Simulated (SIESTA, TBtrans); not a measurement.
# Transport through 3 atomic layers of Si(001) between NiSi2(001) leads (relaxed at zero bias, lead layers held), part 2 of 3

Aim: how much does the transmission of 3 atomic layers of Si(001) between NiSi2(001) leads (relaxed at zero bias, lead layers held) hang on the level of theory, and what does each level cost? The current runs along the third cell vector; the first and last atoms are layers of the leads.

SIESTA 5.4.2 and TBtrans 5.4.2; PBE, numerical atomic orbitals (DZP), PseudoDojo norm-conserving files converted to PSML; other levels are named step by step (the session's first sound run).

So far. Step 2 (Relaxing the channel): The path lists 4 of the run's 5 geometries; the energy of the last one is missing from the table. From the first geometry to the last the energy changes by -0.152 eV. Step 3 (The electrode): SIESTA lists orbital radii in bohr. The longest on the lead's atoms, 6.84 bohr, is 3.62 Å, so two such orbitals overlap up to 7.24 Å; the nearest atoms of layers two apart are 12.39 Å apart. The projectors of the pseudopotentials let the Hamiltonian reach a little farther than the overlap.

### Step 4. Self-consistent junction, 0 V, case PBE, DZP, periodic

This step: PBE, numerical atomic orbitals (DZP), PseudoDojo norm-conserving files converted to PSML; periodic run of the junction (SIESTA 5.4.2).

System of this step: 3 atomic layers of Si(001) between NiSi2(001) leads as built, then relaxed. The cell holds 41 atoms: 12 Ni and 29 Si. Cell: a = 3.847 Å, b = 3.847 Å, c = 38.309 Å, α = 90.0°, β = 90.0°, γ = 90.0°. Regions: left electrode layer, 12 atoms (4 Ni and 8 Si); scattering region, 17 atoms (4 Ni and 13 Si); right electrode layer, 12 atoms (4 Ni and 8 Si). The structure's axis is c.

The junction runs as a periodic cell, and its Hamiltonian is saved for the transmission.

The input, DEV.fdf:

```
SystemLabel DEV
NumberOfAtoms 41
NumberOfSpecies 2
%block ChemicalSpeciesLabel
  1 28 Ni
  2 14 Si
%endblock ChemicalSpeciesLabel
LatticeConstant 1.0 Ang
%block LatticeVectors
  3.846661 0.000000 0.000000
  0.000000 3.846661 0.000000
  0.000000 0.000000 38.308500
%endblock LatticeVectors
AtomicCoordinatesFormat Ang
%block AtomicCoordinatesAndAtomicSpecies
  0.000000 0.000000 0.680000 1
  1.923330 0.000000 2.040000 2
  0.000000 1.923330 2.040000 2
  1.923330 1.923330 3.400000 1
  1.923330 0.000000 4.760000 2
  0.000000 1.923330 4.760000 2
  0.000000 0.000000 6.120000 1
  1.923330 0.000000 7.480000 2
  0.000000 1.923330 7.480000 2
  1.923330 1.923330 8.840000 1
  1.923330 0.000000 10.200000 2
  0.000000 1.923330 10.200000 2
  -0.000000 -0.000000 11.548435 1
  1.923330 -0.000000 12.893500 2
  -0.000000 1.923330 12.904639 2
  1.923330 1.923330 14.269731 1
  1.923330 -0.000000 15.523718 2
  -0.000000 1.923330 15.680146 2
  -0.000000 -0.000000 17.120176 2
  1.923330 -0.000000 18.474193 2
  1.923330 1.923330 19.828415 2
  1.923330 -0.000000 21.424699 2
  -0.000000 1.923330 21.268434 2
  -0.000000 -0.000000 22.677501 1
  1.923330 -0.000000 24.055152 2
  -0.000000 1.923330 24.044545 2
  1.923330 1.923330 25.400244 1
  1.923330 -0.000000 26.751563 2
  -0.000000 1.923330 26.757016 2
  0.000000 0.000000 28.108500 1
  1.923330 0.000000 29.468500 2
  0.000000 1.923330 29.468500 2
  1.923330 1.923330 30.828500 1
  1.923330 0.000000 32.188500 2
  0.000000 1.923330 32.188500 2
  0.000000 0.000000 33.548500 1
  1.923330 0.000000 34.908500 2
  0.000000 1.923330 34.908500 2
  1.923330 1.923330 36.268500 1
  1.923330 0.000000 37.628500 2
  0.000000 1.923330 37.628500 2
%endblock AtomicCoordinatesAndAtomicSpecies
XC.Functional GGA
XC.Authors PBE
PAO.BasisSize DZP
PAO.EnergyShift 0.01 Ry
PAO.SplitNorm 0.15
Mesh.Cutoff 300 Ry
ElectronicTemperature 300 K
Spin non-polarized
MaxSCFIterations 200
SCF.MustConverge true
SCF.DM.Tolerance 0.0001
SCF.H.Tolerance 0.001 eV
SCF.Mixer.Method Pulay
SCF.Mixer.Weight 0.05
SCF.Mixer.History 10
WriteMullikenPop 1
%block kgrid.MonkhorstPack
  8 0 0 0.0
  0 8 0 0.0
  0 0 2 0.0
%endblock kgrid.MonkhorstPack
%block TS.Elecs
  Left
  Right
%endblock TS.Elecs
%block TS.Elec.Left
  HS ELEC.TSHS
  DM-init bulk
  chemical-potential Left
  semi-inf-direction -A3
  electrode-position 1
  bulk true
  Eta 0.0001 eV
  Out-of-core true
  tbt.Out-of-core false
%endblock TS.Elec.Left
%block TS.Elec.Right
  HS ELEC.TSHS
  DM-init bulk
  chemical-potential Right
  semi-inf-direction +A3
  electrode-position end -1
  bulk true
  Eta 0.0001 eV
  Out-of-core true
  tbt.Out-of-core false
%endblock TS.Elec.Right
%block TS.ChemPots
  Left
  Right
%endblock TS.ChemPots
%block TS.ChemPot.Left
  mu V/2
  contour.eq
    begin
      C-Left
      T-Left
    end
%endblock TS.ChemPot.Left
%block TS.Contour.C-Left
  part circle
  from -130.0 eV + V/2 to -10 kT + V/2
  points 40
  method g-legendre
%endblock TS.Contour.C-Left
%block TS.Contour.T-Left
  part tail
  from prev to inf
  points 10
  method g-fermi
%endblock TS.Contour.T-Left
%block TS.ChemPot.Right
  mu -V/2
  contour.eq
    begin
      C-Right
      T-Right
    end
%endblock TS.ChemPot.Right
%block TS.Contour.C-Right
  part circle
  from -130.0 eV - V/2 to -10 kT - V/2
  points 40
  method g-legendre
%endblock TS.Contour.C-Right
%block TS.Contour.T-Right
  part tail
  from prev to inf
  points 10
  method g-fermi
%endblock TS.Contour.T-Right
TS.Elecs.Neglect.Principal true
TS.Contours.Eq.Pole 2.5 eV
%block TS.Contours.nEq
  neq
%endblock TS.Contours.nEq
%block TS.Contour.nEq.neq
  part line
  from -|V|/2 - 5 kT to |V|/2 + 5 kT
  delta 0.02 eV
  method mid-rule
%endblock TS.Contour.nEq.neq
Diag.ParallelOverK true
SaveElectrostaticPotential true
DM.UseSaveDM true
SolutionMethod diagon
TS.HS.Save true
```

Command:

```bash
> OMP_NUM_THREADS=1 mpirun -n 4 siesta DEV.fdf > periodic.scf0.out
```

Output:

```text
[set-up: chosen lines alone; mixer, timer, moment and ruler lines and repeats of a warning are left out throughout]
                           *  WELCOME TO SIESTA  *
reinit: Reading from file DEV.fdf
reinit: System Label: DEV
Semicore shell(s) with  8 electrons included in the valence for Ni
# WARNING: This information might be incomplete!
siesta: System type = bulk
initatomlists: Number of atoms, orbitals, and projectors:     41   605   738
redata: Spin configuration                          = none
redata: Mesh Cutoff                                 =   300.0000 Ry
redata: Max. number of SCF Iter                     =      200
Total number of electrons:   332.000000
siesta: k-grid: Number of k-points = 77
Attempting to read DM from file... Failed...
InitMesh: MESH = 48 x 48 x 400 = 921600
InitMesh: Mesh cutoff (required, used) =   300.000   301.323 Ry
[...]
iscf     Eharris(eV)        E_KS(eV)     FreeEng(eV)     dDmax    Ef(eV) dHmax(eV)
   scf:    1   -56188.960689   -57527.501007   -57527.530574  1.695147 -2.646269112.218798
   scf:    2   -13649.348100   -44009.192776   -44009.260304  1.496932 -3.059519799.929043
   scf:    3   -57712.344394   -57998.798379   -57998.836033  1.607589 -2.994064 45.925461
   scf:    4   -58084.622374   -58059.798864   -58059.830601  0.149699 -3.092093 29.307750
   scf:    5   -58082.249984   -58095.664740   -58095.685394  0.129524 -3.421714 32.104361
   scf:    6   -58101.411824   -58105.418308   -58105.440835  0.041223 -3.483971 22.221897
   scf:    7   -58122.763514   -58116.962669   -58116.982429  0.052334 -3.659215 11.361791
   scf:    8   -58120.314533   -58118.975825   -58118.996968  0.011984 -3.693242  6.374138
   scf:    9   -58120.025066   -58119.622073   -58119.644724  0.007356 -3.707581  3.074028
   scf:   10   -58119.497436   -58119.803089   -58119.828380  0.018580 -3.721480  2.756127
   scf:   11   -58118.738135   -58119.427971   -58119.456647  0.045911 -3.739546  5.792135
   scf:   12   -58120.344005   -58119.980077   -58120.007720  0.005323 -3.736469  3.040954
   scf:   13   -58120.111085   -58120.176085   -58120.203016  0.014065 -3.735823  0.814912
   scf:   14   -58120.159011   -58120.185042   -58120.212695  0.009036 -3.736414  0.749346
   scf:   15   -58120.190996   -58120.193385   -58120.220943  0.001915 -3.737624  0.131413
   scf:   16   -58120.193752   -58120.193762   -58120.221372  0.000468 -3.737741  0.042762
   scf:   17   -58120.194114   -58120.193993   -58120.221584  0.000546 -3.737625  0.056437
   scf:   18   -58120.194217   -58120.194117   -58120.221706  0.000337 -3.737644  0.052002
   scf:   19   -58120.194288   -58120.194227   -58120.221835  0.000399 -3.737649  0.013295
   scf:   20   -58120.194364   -58120.194302   -58120.221901  0.000315 -3.737489  0.014659
   scf:   21   -58120.194341   -58120.194322   -58120.221914  0.000059 -3.737432  0.012326
   scf:   22   -58120.194378   -58120.194352   -58120.221941  0.000231 -3.737365  0.004349
   scf:   23   -58120.194383   -58120.194368   -58120.221949  0.000041 -3.737316  0.003808
   scf:   24   -58120.194416   -58120.194392   -58120.221958  0.000082 -3.737221  0.003169
   scf:   25   -58120.194431   -58120.194412   -58120.221964  0.000069 -3.737123  0.001732
   scf:   26   -58120.194417   -58120.194414   -58120.221964  0.000019 -3.737107  0.001681
   scf:   27   -58120.194421   -58120.194418   -58120.221965  0.000058 -3.737083  0.000914
SCF Convergence by DM+H criterion
max |DM_out - DM_in|         :     0.0000577394
max |H_out - H_in|      (eV) :     0.0009142932
SCF cycle converged after 27 iterations
[...]
siesta: E_KS(eV) =           -58120.1944
[...]
Max    0.361801    constrained
[...]
siesta: Final energy (eV):
siesta:  Band Struct. =   -9599.784230
siesta:       Kinetic =   27056.491925
siesta:       Hartree =   41214.773082
siesta:         Edftu =       0.000000
siesta:       Eso     =       0.000000
siesta:    Ext. field =       0.000000
siesta:         Exch. =   -7728.187346
siesta:         Corr. =    -524.310971
siesta:     Bulk bias =       0.000000
siesta:   Exch.-corr. =   -8252.498317
siesta:  Ion-electron = -110510.678295
siesta:       Ion-ion =   -7628.282812
siesta:       Ekinion =       0.000000
siesta: D3 dispersion =       0.000000
siesta:         Total =  -58120.194418
siesta:         Fermi =      -3.737083
[...]
WARNING: BASIS_ENTHALPY and BASIS_HARRIS_ENTHALPY files are deprecated. They will be removed in future releases.
[...]
Job completed
Job completed
```

Run time: 8.9 min. Hardware: 4 MPI ranks of Arm Neoverse V1, shared host; peak memory 1.8 GiB.

Numbers from this step:

```
free energy  : -58120.2220 eV
Fermi energy : -3.737 eV
orbitals     : 605
lead step    : 6.84e-4 eV
```

This run is periodic; the leads' self-energies come in only at the next step. Counted from each run's Fermi level, the end layer's on-site energies lie 6.8e-4 eV from those of the bulk electrode, a small step on average. The largest force on an atom between the electrode layers is 0.36 eV/Å.

### Step 5. T(E) at 0 V, case PBE, DZP, periodic

This step: PBE, numerical atomic orbitals (DZP), PseudoDojo norm-conserving files converted to PSML; Hamiltonian of the periodic cell between leads' self-energies (TBtrans 5.4.2).

T(E) comes from the Green function of the saved Hamiltonian with both leads attached, energy by energy.

The input, TBT.fdf:

```
TS.Voltage 0 eV
TBT.HS DEV.TSHS
%block TBT.k
  14 0 0 0.0
  0 14 0 0.0
  0 0 1 0.0
%endblock TBT.k
%block TBT.Contour.line
  from -1.02 eV to 1.02 eV
  delta 0.04 eV
  method mid-rule
%endblock TBT.Contour.line
TBT.T.Bulk true
TBT.DOS.Gf true
TBT.T.Eig 0
TBT.Elecs.Eta 0.0001 eV
%include DEV.fdf
```

Command:

```bash
> OMP_NUM_THREADS=1 mpirun -n 4 tbtrans TBT.fdf > periodic.tbt0.out
```

Output:

```text
[set-up: chosen lines alone; mixer, timer, moment and ruler lines and repeats of a warning are left out throughout]
                           *  WELCOME TO TBtrans  *
reinit: Reading from file TBT.fdf
reinit: System Label: DEV
tbt: Number of transport k-points = 100
tbt: Electronic temperature (reference)             =  300.0000 K
tbt: No applied bias
tbt:           >> Electrodes <<
tbt: >> Left
tbt:   Chemical shift                               =    0.000000 eV
tbt:   Electronic temperature                       =  300.000000 K
tbt:   Electrode self-energy imaginary Eta          =  0.1000E-03 eV
tbt: >> Right
tbt:   Chemical shift                               =    0.000000 eV
tbt:   Electronic temperature                       =  300.000000 K
tbt:   Electrode self-energy imaginary Eta          =  0.1000E-03 eV
ts:              >> TBtrans contour <<
 Left principal cell is perfect!
 Right principal cell is perfect!
Region (17): [A]-device
  [ 13 -- 29 ]
  [ 1 -- 12 ]
  [ 13 -- 19 ]
  [ 30 -- 41 ]
Region (3): [TRI] device region
tbt: [memory] sum of electrode and sparse: 24.213 MB
tbt: Estimated file size of DEV.TBT.nc: 11.839 MB
[...]
Currents (ensure entire Fermi function window):
Left -> Right, V [V] / I [A]:  0.00000     V /  0.00000     A
Left -> Right, V [V] / P [W]:  0.00000     V /  0.00000     W
```

Run time: 10 min. Hardware: 4 MPI ranks; peak memory 0.29 GiB.

This step gave:

```
transmission at the Fermi level : 0.3877
open channels of the lead       : 0.9840
conductance                     : 0.3831 G₀
conductance per area            : 2.01e14 S/m²
```

One spin. Transmission against energy, zero at the Fermi level:

```
energy (eV)  transmission
     -1.000         0.402
     -0.920         0.399
     -0.840         0.440
     -0.800         0.430
     -0.720         0.403
     -0.600         0.423
     -0.520         0.398
     -0.440         0.350
     -0.320         0.296
     -0.240         0.285
     -0.160         0.351
     -0.040         0.364
      0.000         0.388
      0.040         0.392
      0.160         0.498
      0.240         0.500
      0.320         0.522
      0.440         0.569
      0.520         0.595
      0.600         0.606
      0.720         0.575
      0.800         0.688
      0.920         0.699
      1.000         0.658
```

At the mean Fermi level; k in fractions of b1, b2. Transmission by k, the first 40 of 100 rows:

```
      k1       k2    weight         t
 -0.4286        0    0.0102  2.61e-10
 -0.3571        0    0.0102  0.008096
 -0.2857        0    0.0102    0.1128
 -0.2143        0    0.0102    0.9563
 -0.1429        0    0.0102     1.055
-0.07143        0    0.0102     1.869
       0        0  0.005102     1.914
     0.5        0  0.005102  3.00e-10
 -0.4286  0.07143    0.0102  1.98e-10
 -0.3571  0.07143    0.0102   5.29e-9
 -0.2857  0.07143    0.0102    0.1566
 -0.2143  0.07143    0.0102    0.3727
 -0.1429  0.07143    0.0102    0.7584
-0.07143  0.07143    0.0102     1.134
       0  0.07143    0.0102     1.863
 0.07143  0.07143    0.0102     1.134
  0.1429  0.07143    0.0102    0.7584
  0.2143  0.07143    0.0102    0.3727
  0.2857  0.07143    0.0102    0.1566
  0.3571  0.07143    0.0102   5.29e-9
  0.4286  0.07143    0.0102  1.98e-10
     0.5  0.07143    0.0102  9.21e-11
 -0.4286   0.1429    0.0102   7.54e-9
 -0.3571   0.1429    0.0102   2.85e-8
 -0.2857   0.1429    0.0102   2.63e-8
 -0.2143   0.1429    0.0102    0.8553
 -0.1429   0.1429    0.0102    0.8248
-0.07143   0.1429    0.0102    0.7619
       0   0.1429    0.0102     1.011
 0.07143   0.1429    0.0102    0.7619
  0.1429   0.1429    0.0102    0.8248
  0.2143   0.1429    0.0102    0.8553
  0.2857   0.1429    0.0102   2.63e-8
  0.3571   0.1429    0.0102   2.85e-8
  0.4286   0.1429    0.0102   7.54e-9
     0.5   0.1429    0.0102   1.26e-9
 -0.4286   0.2143    0.0102   3.57e-7
 -0.3571   0.2143    0.0102    0.1018
 -0.2857   0.2143    0.0102    0.9892
 -0.2143   0.2143    0.0102    0.6658
```

Mulliken DOS an atom, one spin over height of the atomic layer and energy from the Fermi level.

Ten even steps from '0' (0.053 states/eV) to '9' (0.354 states/eV), each cell a mean:
```
533444443445
875665555578
766666655566
534344434344
534444444354
423222223243
523122213243
424454544243
413122213132
959768789596
313122213131
413122213141
412011102141
302111112020
403111113140
102111112010
101111112010
101110111010
101110111010
101110111010
202111212020
302111112030
```
Columns: height of the atomic layer (Å) from 11.5 to 26.8 (not evenly spaced); rows upwards: energy from the Fermi level (eV) from -1 to 1.

One spin. Table of open channels of the lead by energy, zero at the Fermi level:

energy (eV), open channels of the lead and a bar from the least value:
```
   -1.000       1.24 ##########
   -0.920       1.12 #######
   -0.880       1.18 #########
   -0.800       0.99 ####
   -0.720       0.87 #
   -0.640       0.95 ###
   -0.600       0.95 ###
   -0.520       0.93 ###
   -0.440       0.83 
   -0.360       0.83 
   -0.320       0.89 ##
   -0.240       0.84 
   -0.160       1.00 ####
   -0.120       0.92 ##
   -0.040       0.94 ###
    0.000       0.98 ####
    0.040       1.02 #####
    0.120       1.17 #########
    0.160       1.23 ##########
    0.240       1.21 ##########
    0.320       1.37 ##############
    0.360       1.43 ###############
    0.440       1.43 ###############
    0.520       1.51 #################
    0.600       1.53 ##################
    0.640       1.57 ###################
    0.720       1.56 ##################
    0.800       1.82 #########################
    0.880       1.86 ##########################
    0.920       2.02 ##############################
    1.000       1.90 ###########################
```

One spin; device region. The density of states, device by energy, zero at the Fermi level; read off at these points:

```
energy (eV)  density of states, device (states/eV)
     -1.000                                   1.59
     -0.960                                   2.13
     -0.880                                   1.96
     -0.840                                   1.55
     -0.800                                   1.42
     -0.720                                   1.19
     -0.680                                   1.38
     -0.640                                   1.37
     -0.560                                   1.49
     -0.520                                   1.51
     -0.440                                   1.66
     -0.400                                   1.51
     -0.360                                   1.49
     -0.320                                   2.33
     -0.280                                   1.71
     -0.240                                   1.72
     -0.200                                   1.74
     -0.120                                   1.65
     -0.080                                   2.15
     -0.040                                   1.81
      0.000                                   1.93
      0.040                                   1.79
      0.080                                   2.38
      0.120                                   2.57
      0.160                                   7.79
      0.200                                   2.33
      0.240                                   1.96
      0.280                                   2.09
      0.320                                   3.58
      0.360                                   2.83
      0.400                                   2.26
      0.440                                   2.35
      0.520                                   2.51
      0.560                                   2.70
      0.640                                   3.58
      0.680                                   3.05
      0.720                                   2.98
      0.800                                   3.48
      0.840                                   6.54
      0.880                                   3.34
      0.960                                   3.56
      1.000                                   2.83
```

The conductance is 0.383 G0. By hand: With G0 = 2e²/h = 77.48 µS, G = 0.383 × 77.48 µS = 29.7 µS, a resistance of 33.7 kΩ a cell. Per area that is a resistance of 0.00499 Ω µm², or 3.06 fΩ m² once the contact resistance of the lead's 0.9904 channels (thermal mean) is taken off.

### Step 6. Self-consistent junction, 0 V, case basis SZP

This step: PBE, numerical atomic orbitals (SZP), PseudoDojo norm-conserving files converted to PSML; periodic run of the junction (SIESTA 5.4.2).

Changed here: basis SZP. A smaller basis is cheaper as a rule and a larger one more complete; the conductance shows what that is worth. The electrode was run again at this level first.

Edit DEV.fdf of step 4 so:

```diff
@@ -59,3 +59,3 @@
 XC.Authors PBE
-PAO.BasisSize DZP
+PAO.BasisSize SZP
 PAO.EnergyShift 0.01 Ry
```

Command:

```bash
> OMP_NUM_THREADS=1 mpirun -n 4 siesta DEV.fdf > szp.scf0.out
```

Output:

```text
[...]
initatomlists: Number of atoms, orbitals, and projectors:     41   417   738
siesta: k-grid: Number of k-points = 77
Attempting to read DM from file... Failed...
InitMesh: MESH = 48 x 48 x 400 = 921600
[...]
iscf     Eharris(eV)        E_KS(eV)     FreeEng(eV)     dDmax    Ef(eV) dHmax(eV)
[...]
scf:   23   -58109.721069   -58109.721062   -58109.748094  0.000136 -3.686463  0.001956
   scf:   24   -58109.721073   -58109.721068   -58109.748095  0.000026 -3.686448  0.001993
   scf:   25   -58109.721088   -58109.721078   -58109.748098  0.000068 -3.686444  0.001312
   scf:   26   -58109.721090   -58109.721084   -58109.748099  0.000037 -3.686423  0.000911
[...]
SCF Convergence by DM+H criterion
max |DM_out - DM_in|         :     0.0000366837
max |H_out - H_in|      (eV) :     0.0009105165
SCF cycle converged after 26 iterations
siesta:         Total =  -58109.721084
siesta:         Fermi =      -3.686423
Job completed
```

Run time: 3.6 min. Hardware: 4 MPI ranks; peak memory 1.5 GiB.

Numbers from this step:

```yaml
free_energy: -58109.7481 eV
fermi_energy: -3.686 eV
orbitals: 417
lead_step: -0.01420 eV
```

Counted from each run's Fermi level, the end layer's on-site energies lie 0.014 eV from those of the bulk electrode, a small step on average. The largest force on an atom between the electrode layers is 0.82 eV/Å.

(Part 2 of 3 ends here.)

[Logs are printed without paths, hosts, clocks, repeated set-up lines and the standing remarks that a program may print on its own settings, such as how far it seeks lower states.]

[Hosts, paths, dates, database ids (printed as entryN), source tags and the programs' standing remarks are cut or masked in the printed files.]

[The hand estimate by Mott's formula is printed only where it lies within 25 % of the full integral.]
